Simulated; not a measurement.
Records of electronic-structure calculations.

```json
{"subject": "5-layer 1T-ZnBr2 (AA) in a perpendicular field", "lattice_ang": [[3.7438, 0.0, 0.0], [-1.8719, 3.2423, 0.0], [0.0, 0.0, 45.8762]], "atoms": [["Br", 0.6667, 0.3333, 0.1962], ["Zn", 1.0, 1.0, 0.2287], ["Br", 0.3333, 0.6667, 0.2611], ["Br", 0.6667, 0.3333, 0.332], ["Zn", 1.0, 1.0, 0.3644], ["Br", 0.3333, 0.6667, 0.3968], ["Br", 0.6667, 0.3333, 0.4676], ["Zn", 1.0, 1.0, 0.5], ["Br", 0.3333, 0.6667, 0.5324], ["Br", 0.6667, 0.3333, 0.6032], ["Zn", 0.0, 1.0, 0.6356], ["Br", 0.3333, 0.6667, 0.668], ["Br", 0.6667, 0.3333, 0.7389], ["Zn", 0.0, 0.0, 0.7713], ["Br", 0.3333, 0.6667, 0.8038]], "method": "plane-wave DFT, PBE-D3(BJ), built-in PAW (and 1 further level or step)", "program": "unnamed code", "settings_of_one_run": "cutoff 420 eV, 18×18×1 k-mesh, Fermi-Dirac occupations, smearing width 0.02585 eV, 5 layers, stack 5-layer 1T-ZnBr2 (AA), PAW set soft 2", "cost": "6 runs, 30 min in all on 4 threads of Arm Neoverse N1, shared host (the runs of this entry)", "notes": "The program’s warnings: xc potential rough in thin density. Semilocal functionals give gaps that are too small, and excitons are not included. Spin-orbit coupling is left out.", "results": {"gap_without_field": "3.24 eV", "ionisation_energy_upper_face": "6.96 eV", "electron_affinity_upper_face": "3.72 eV", "equivalent_conductor_thickness_atoms_held": "22.9 Å"}}
```

[Logs are printed without paths, hosts, clocks, repeated set-up lines and the standing remarks that a program may print on its own settings, such as how far it seeks lower states.]

[Hosts, paths, dates, database ids (printed as entryN), source tags and the programs' standing remarks are cut or masked in the printed files.]

[Maps of the electrostatic potential energy from the program leave out the sawtooth potential of an applied field or a dipole correction, so their vacuum need not be flat; planar profiles and work functions include it.]
